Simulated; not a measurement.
**The Zr2N(OH)2 MXene monolayer between two gates**

Aim: charge, voltage and capacitance of the Zr2N(OH)2 MXene monolayer in a field-effect set-up.

Main program and level: unnamed code; plane-wave DFT, LDA, built-in PAW.

Most raw output is cut from this account.

## (1) Starting point

The cell holds 7 atoms: 2 H, 2 O, 2 Zr and 1 N. Its edges and angles: a = 3.217 Å, b = 3.217 Å, c = 44.985 Å, α = 90.0°, β = 90.0°, γ = 120.0°. Vacuum lies along c.

## (2) Relaxing the slab

The starting cell is a guess, so the in-plane lattice and the atoms are relaxed first, with the slab cut off from its images along the normal.

input.yaml reads:

```yaml
crystal:
  lattice:
    - [3.2175, 0.0, 0.0]
    - [-1.60875, 2.7864367367, 0.0]
    - [0.0, 0.0, 44.9846026417]
  atoms:
    - { symbol: H, position: [0.3333333333, 0.6666666667, 0.4223667407] }
    - { symbol: O, position: [0.3333333333, 0.6666666667, 0.4441519726] }
    - { symbol: Zr, position: [0.6666666667, 0.3333333333, 0.4717783485], spin: 1.0 }
    - { symbol: "N", position: [0.0, 0.0, 0.5] }
    - { symbol: Zr, position: [0.3333333333, 0.6666666667, 0.5282216515], spin: 1.0 }
    - { symbol: O, position: [0.6666666667, 0.3333333333, 0.5558480274] }
    - { symbol: H, position: [0.6666666667, 0.3333333333, 0.5776332593] }
  periodic: [true, true, false]
magnetization:
  spin_polarized: true
kpoints:
  mp_grid: { grid: [12, 12, 1] }
hamiltonian:
  xc: lda
scf:
  occupations: { method: fermi_dirac, width: 0.05 }
  convergence: { dr2_threshold: 1.0e-09 }
relax:
  f_tol: 0.004
  max_steps: 90
  cell: {}
output:
  write_potential: true
  write_density: true
  volumetric_format: npy
```

Started as:

```console
$ dft run input.yaml --threads 4 --pin off --max-ram 12288MiB --backend cpu --events-out ev --progress --plain --runs-dir out
```

Run time: 73 s. Hardware: 4 threads of Arm Neoverse V1, shared host; peak memory 0.96 GiB; 4.7 min of CPU time.

Step by step:

```tsv
step	energy less that of the first step (eV)	largest force component (eV/Å)	volume (Å³)
1	0.0000	2.2117	403.30
2	0.0194	2.1798	405.46
3	-0.1523	0.0257	403.25
4	-0.1541	0.0099	401.87
5	-0.1545	0.0009	401.36
6*	-0.1530	0.0012	401.36
```

Relaxation steps marked * repeat the geometry before them on a plane-wave basis chosen anew for their cell, so energy and pressure can jump there. Relaxation step 2 was tried and not accepted.

Forces are held to the 12 operations that the run works with; a distortion that breaks them can't arise in this run.

```tsv
cell as run	before	after	change
a (Å)	3.217	3.210	-0.2 %
b (Å)	3.217	3.210	-0.2 %
```

The atoms that moved most (Å, along periodic axes as changes of fractional coordinates times the final cell, across vacuum about the mean position):

```tsv
atom	dx	dy	dz	length
Zr5	0.000	0.000	-0.067	0.067
Zr3	0.000	0.000	0.067	0.067
```

Numbers from this step:

```
energy at zero smearing : -9677.5801 eV
```

The lattice constant a goes from 3.217 to 3.210 Å.

## (3) Gated layer, added electrons 0, start network

The slab is cut off from its images along the normal. A charged sheet stands for each gate, the layer takes the opposite charge, and a barrier ahead of the sheet keeps electrons from leaking to it. The uncharged case sets the zero; a dense mesh is needed because few carriers fill a small part of the zone.

The cell differs from the one that the last finished run ended in (c 44.985 → 43.986 Å).

input.yaml reads:

```yaml
crystal:
  lattice:
    - [3.209738367, 0.0, 0.0]
    - [-1.6048691835, 2.7797149653, 0.0]
    - [0.0, 0.0, 43.9857604285]
  atoms:
    - { symbol: H, position: [0.3333333333, 0.6666666667, 0.4205906598] }
    - { symbol: O, position: [0.3333333333, 0.6666666667, 0.4429042182] }
    - { symbol: Zr, position: [0.6666666667, 0.3333333333, 0.4726589294] }
    - { symbol: "N", position: [0.0, 0.0, 0.5] }
    - { symbol: Zr, position: [0.3333333333, 0.6666666667, 0.5273410706] }
    - { symbol: O, position: [0.6666666667, 0.3333333333, 0.5570957818] }
    - { symbol: H, position: [0.6666666667, 0.3333333333, 0.5794093402] }
  periodic: [true, true, false]
  symmetry: { detect: true }
kpoints:
  mp_grid: { grid: [42, 42, 1] }
  band_path:
    path: [[0, 0, 0], [0.5, 0, 0], [0.33333333, 0.33333333, 0], [0, 0, 0]]
    npoints: 16
hamiltonian:
  xc: lda
scf:
  occupations: { method: fermi_dirac, width: 0.05 }
  convergence: { dr2_threshold: 1.0e-10 }
output:
  forces: true
  eigenvalues: true
  dos: { projected: true, e_range: [-3, 3], de: 0.01 }
  write_potential: true
  write_density: true
  volumetric_format: npy
  elf: true
external_charges:
  - { charge: 0, barrier: 10, axis: 3, height: 27.986, sigma: 0.25 }
  - { charge: 0, barrier: 10, axis: 3, height: 16.0, sigma: 0.25 }
```

The job ended after 90 s (4 threads; peak memory 1.7 GiB; 5.9 min of CPU time).

This step gave:

```
energy at zero smearing                                                             : -9677.4947 eV
potential beyond the upper barrier and gate, less the barrier, from the Fermi level : 1.762 eV
```

Running mean over a fixed 2.8 Å (it still follows the layers) of the planar mean; beyond a gate it holds the 10 eV model barrier. Electron's electrostatic potential energy less the Fermi level against z:

z (Å), electron's electrostatic potential energy less the Fermi level (eV) and a bar from the least value:
```
        4       11.8 ##############################
        6       11.8 ##############################
        8       11.8 ##############################
       10       11.8 ##############################
       12       11.8 ##############################
       14       11.8 ##############################
       16        6.7 ########################
       18       -0.3 ################
       20      -10.0 #####
       22      -13.9 
       24       -9.9 #####
       26       -0.3 ################
       28        6.8 ########################
       30       11.8 ##############################
       32       11.8 ##############################
       34       11.8 ##############################
       36       11.8 ##############################
       38       11.8 ##############################
       40       11.8 ##############################
```

The density of states has structure finer than the step of the table below, so its rows give means over 0.1 eV, whole bins alone (the curve runs from -3 to 1.99 eV). Peaks (eV: height): -1.41: 1.88, -0.37: 2.72, -0.10: 2.82, 1.29: 6.03, 1.48: 4.54, 1.77: 7.01, 1.86: 5.61.

Table of density of states by energy, zero at the Fermi level; means over each step:

```tsv
energy (eV)	density of states (states/eV a cell)
-2.9	0.658
-2.8	0.682
-2.7	0.709
-2.6	0.735
-2.5	0.755
-2.4	0.783
-2.3	0.803
-2.2	0.828
-2.1	0.852
-2.0	0.877
-1.9	0.909
-1.8	0.940
-1.7	0.988
-1.6	1.06
-1.5	1.20
-1.4	1.42
-1.3	0.974
-1.2	0.810
-1.1	0.678
-1.0	0.600
-0.9	0.514
-0.8	0.459
-0.7	0.399
-0.6	0.740
-0.5	1.48
-0.4	1.95
-0.3	1.74
-0.2	1.73
-0.1	2.41
0.0	2.35
0.1	2.14
0.2	2.03
0.3	2.02
0.4	1.90
0.5	1.88
0.6	1.90
0.7	1.89
0.8	1.85
0.9	1.86
1.0	1.92
1.1	1.93
1.2	2.21
1.3	3.99
1.4	2.97
1.5	3.93
1.6	4.85
1.7	5.92
1.8	5.09
1.9	4.54
```

Projected DOS per atom over height of the atomic layer and energy from the Fermi level. Layers: H O Zr N Zr O H from below.

Ten even steps from '0' (0.00 states/eV) to '9' (1.92 states/eV), each cell a mean:
```
1071701
1092901
0051500
0031300
0020200
0020200
0020200
0020200
1030301
0030300
0030300
0010100
0010100
0010100
0020200
0020200
0020200
0010100
0010100
0010100
0010100
0010100
```
Columns: height of the atomic layer (Å) from 18.5 to 25.5 (not evenly spaced); rows upwards: energy from the Fermi level (eV) from -2.98 to 1.97.

The electronic bands at the labelled points (eV, zero at the Fermi level):

```tsv
point	band 18	band 19	band 20	band 21	band 22	band 23	band 24	band 25
Γ	-6.03	-4.60	-4.60	-0.46	-0.27	-0.27	-0.13	-0.12
halfway	-5.83	-5.44	-4.92	-1.97	0.36	0.66	1.05	1.09
M	-5.57	-5.33	-4.78	-2.97	1.26	2.49	2.93	2.93
halfway	-5.49	-5.49	-5.33	-1.89	1.56	1.57	1.83	2.99
K	-5.56	-5.56	-5.41	0.24	0.24	0.37	2.58	2.72
halfway	-5.77	-5.42	-5.30	-1.41	-0.61	0.99	1.16	1.86
Γ	-6.03	-4.60	-4.60	-0.46	-0.27	-0.27	-0.13	-0.12
```

Force by atom:

```tsv
atom	x (eV/Å)	y (eV/Å)	z (eV/Å)	size
H1	0.000	0.000	0.022	0.022
O2	0.000	0.000	-0.056	0.056
Zr3	0.000	0.000	0.128	0.128
N4	0.000	0.000	0.000	0.000
Zr5	0.000	0.000	-0.128	0.128
O6	0.000	0.000	0.056	0.056
H7	0.000	0.000	-0.022	0.022
```

Electrostatic potential energy in the ca plane at fractional y = 0.333, with atoms of Zr and O and H within 0.2 Å of it. With pseudopotentials it is smooth inside the atoms' cores, unlike the true potential.

Ten even steps from '0' (-53 eV) to '9' (10 eV), each cell a mean:
```
99999999999988888888875323677777776777888888
99999999999988888888763000367777731254678888
99999999999988888888761000267887710010578888
99999999999988888888763000367777742355778888
99999999999988888888876434677777777788888888
99999999999988888888887777777655678888888888
99999999999988888888887777777655678888888888
99999999999988888888877767777666678888888888
```
Columns run along c (16.0 Å, from fractional 0.28 to 0.64 of the cell; values clipped at the 3rd and 97th percentile), rows up along a (3.2 Å). Atoms in or near the plane, at fractional coordinates: Zr at (0.47, 0.67), O at (0.56, 0.67), H at (0.58, 0.67).

Valence density in the ca plane at fractional y = 0.333, with atoms of Zr and O and H within 0.2 Å of it. It is the smooth field of the valence electrons, not physical close to the nuclei.

Ten steps, logarithmic in the rise over the least value, from '0' (0.0 e/Å³) to '9' (6.2 e/Å³), each cell a mean:
```
00000000000000000000001234676543333345543100
00000000000000000000001136888743222479975310
00000000000000000000000136888853222479987520
00000000000000000000001135888743323468865310
00000000000000000000011234566543333345542100
00000000000000000000012333333444445433211000
00000000000000000000113443323445455432110000
00000000000000000000012333334444444433221000
```
Columns run along c (16.0 Å, from fractional 0.25 to 0.61 of the cell), rows up along a (3.2 Å). Atoms in or near the plane, at fractional coordinates: Zr at (0.47, 0.67), O at (0.56, 0.67), H at (0.58, 0.67).

ELF in the ca plane at fractional y = 0.333, with atoms of Zr and O and H within 0.2 Å of it. It is the smooth field of the valence electrons, not physical close to the nuclei.

Values, 5 rows by 16 columns, each cell a mean:
```
0.00 0.00 0.00 0.01 0.12 0.07 0.05 0.14 0.57 0.44 0.24 0.19 0.73 0.58 0.19 0.13
0.00 0.00 0.00 0.01 0.13 0.07 0.02 0.14 0.57 0.58 0.25 0.32 0.60 0.91 0.40 0.14
0.00 0.00 0.00 0.01 0.12 0.07 0.05 0.15 0.58 0.45 0.24 0.20 0.74 0.60 0.20 0.13
0.00 0.00 0.00 0.01 0.12 0.08 0.18 0.50 0.18 0.34 0.32 0.29 0.20 0.10 0.05 0.13
0.00 0.00 0.00 0.01 0.12 0.08 0.18 0.51 0.17 0.36 0.33 0.29 0.17 0.08 0.05 0.13
```
Columns run along c (16.0 Å, from fractional 0.28 to 0.64 of the cell), rows up along a (3.2 Å). Atoms in or near the plane, at fractional coordinates: Zr at (0.47, 0.67), O at (0.56, 0.67), H at (0.58, 0.67).

There is no gap.

## (4) Gated layer, added electrons 3×10¹³ per cm², start atoms

input.yaml, the sections that differ from step 3:

```yaml
total_charge: -0.026766
kpoints:
  mp_grid: { grid: [42, 42, 1] }
output:
  forces: true
  eigenvalues: true
  write_potential: true
  write_density: true
  volumetric_format: npy
external_charges:
  - { charge: 0, barrier: 10, axis: 3, height: 27.986, sigma: 0.25 }
  - { charge: 0.013383, axis: 3, height: 29.486, sigma: 0.33 }
  - { charge: 0, barrier: 10, axis: 3, height: 16.0, sigma: 0.25 }
  - { charge: 0.013383, axis: 3, height: 14.5, sigma: 0.33 }
# crystal, hamiltonian, scf: as in step 3
```

Run time: 1.9 min. Hardware: 4 threads; peak memory 1.6 GiB.

Numbers from this step:

```
energy at zero smearing                                                             : -9677.5337 eV
potential beyond the upper barrier and gate, less the barrier, from the Fermi level : 1.103 eV
```

Force by atom:

```tsv
atom	x (eV/Å)	y (eV/Å)	z (eV/Å)	size
H1	0.0000	0.0000	-0.0166	0.0166
O2	0.0000	0.0000	0.0309	0.0309
Zr3	0.0000	0.0000	0.0808	0.0808
N4	0.0000	0.0000	0.0000	0.0000
Zr5	0.0000	0.0000	-0.0808	0.0808
O6	0.0000	0.0000	-0.0309	0.0309
H7	0.0000	0.0000	0.0166	0.0166
```

Against the uncharged case this takes +0.66 V.

## (5) Gated layer, added electrons -3×10¹³ per cm², start atoms

Edit input.yaml of step 4 so:

```diff
@@ -15,3 +15,3 @@
   symmetry: { detect: true }
-total_charge: -0.026766
+total_charge: 0.026766
 kpoints:
@@ -31,4 +31,4 @@
   - { charge: 0, barrier: 10, axis: 3, height: 27.986, sigma: 0.25 }
-  - { charge: 0.013383, axis: 3, height: 29.486, sigma: 0.33 }
+  - { charge: -0.013383, axis: 3, height: 29.486, sigma: 0.33 }
   - { charge: 0, barrier: 10, axis: 3, height: 16.0, sigma: 0.25 }
-  - { charge: 0.013383, axis: 3, height: 14.5, sigma: 0.33 }
+  - { charge: -0.013383, axis: 3, height: 14.5, sigma: 0.33 }
```

Run time: 1.9 min. Hardware: 4 threads; peak memory 1.6 GiB.

Against the uncharged case this takes -0.67 V.

## (6) Gated layer, added electrons 8×10¹³ per cm², start atoms

Edit input.yaml of step 5 so:

```diff
@@ -15,3 +15,3 @@
   symmetry: { detect: true }
-total_charge: 0.026766
+total_charge: -0.071378
 kpoints:
@@ -31,4 +31,4 @@
   - { charge: 0, barrier: 10, axis: 3, height: 27.986, sigma: 0.25 }
-  - { charge: -0.013383, axis: 3, height: 29.486, sigma: 0.33 }
+  - { charge: 0.035689, axis: 3, height: 29.486, sigma: 0.33 }
   - { charge: 0, barrier: 10, axis: 3, height: 16.0, sigma: 0.25 }
-  - { charge: -0.013383, axis: 3, height: 14.5, sigma: 0.33 }
+  - { charge: 0.035689, axis: 3, height: 14.5, sigma: 0.33 }
```

Run time: 2.1 min. Hardware: 4 threads; peak memory 1.7 GiB.

Against the uncharged case this takes +1.74 V.

## (7) Gated layer, added electrons -8×10¹³ per cm², start atoms

Edit input.yaml of step 6 so:

```diff
@@ -15,3 +15,3 @@
   symmetry: { detect: true }
-total_charge: -0.071378
+total_charge: 0.071378
 kpoints:
@@ -31,4 +31,4 @@
   - { charge: 0, barrier: 10, axis: 3, height: 27.986, sigma: 0.25 }
-  - { charge: 0.035689, axis: 3, height: 29.486, sigma: 0.33 }
+  - { charge: -0.035689, axis: 3, height: 29.486, sigma: 0.33 }
   - { charge: 0, barrier: 10, axis: 3, height: 16.0, sigma: 0.25 }
-  - { charge: 0.035689, axis: 3, height: 14.5, sigma: 0.33 }
+  - { charge: -0.035689, axis: 3, height: 14.5, sigma: 0.33 }
```

Wall time 1.9 min (4 threads); peak memory 1.7 GiB.

Against the uncharged case this takes -1.80 V.

## (8) Gated layer, added electrons 15×10¹³ per cm²

input.yaml, the sections that differ from step 7:

```yaml
total_charge: -0.133832
kpoints:
  mp_grid: { grid: [42, 42, 1] }
  band_path:
    path: [[0, 0, 0], [0.5, 0, 0], [0.33333333, 0.33333333, 0], [0, 0, 0]]
    npoints: 16
output:
  forces: true
  eigenvalues: true
  dos: { projected: true, e_range: [-3, 3], de: 0.01 }
  write_potential: true
  write_density: true
  volumetric_format: npy
  elf: true
external_charges:
  - { charge: 0, barrier: 10, axis: 3, height: 27.986, sigma: 0.25 }
  - { charge: 0.066916, axis: 3, height: 29.486, sigma: 0.33 }
  - { charge: 0, barrier: 10, axis: 3, height: 16.0, sigma: 0.25 }
  - { charge: 0.066916, axis: 3, height: 14.5, sigma: 0.33 }
# crystal, hamiltonian, scf: as in step 7
```

It took 2.2 min on 4 threads; peak memory 1.7 GiB; 8.7 min of CPU time.

Running mean over a fixed 2.8 Å (it still follows the layers) of the planar mean; beyond a gate it holds the 10 eV model barrier. Table of electron's electrostatic potential energy less the Fermi level by z:

```tsv
z (Å)	electron's electrostatic potential energy less the Fermi level (eV)
4	8.54
5	8.54
6	8.54
7	8.54
8	8.54
9	8.54
10	8.54
11	8.54
12	8.54
13	8.55
14	8.76
15	8.00
16	5.44
17	2.37
18	-0.128
19	-3.81
20	-9.88
21	-12.3
22	-13.9
23	-12.2
24	-9.83
25	-3.73
26	-0.0907
27	2.42
28	5.48
29	8.03
30	8.75
31	8.55
32	8.54
33	8.54
34	8.54
35	8.54
36	8.54
37	8.54
38	8.54
39	8.54
40	8.54
```

Against the uncharged case this takes +3.22 V.

(Part 1 of 2 ends here.)

[Logs are printed without paths, hosts, clocks, repeated set-up lines and the standing remarks that a program may print on its own settings, such as how far it seeks lower states.]

[Hosts, paths, dates, database ids (printed as entryN), source tags and the programs' standing remarks are cut or masked in the printed files.]

[Maps of the electrostatic potential energy from the program leave out the sawtooth potential of an applied field or a dipole correction, so their vacuum need not be flat; planar profiles and work functions include it.]
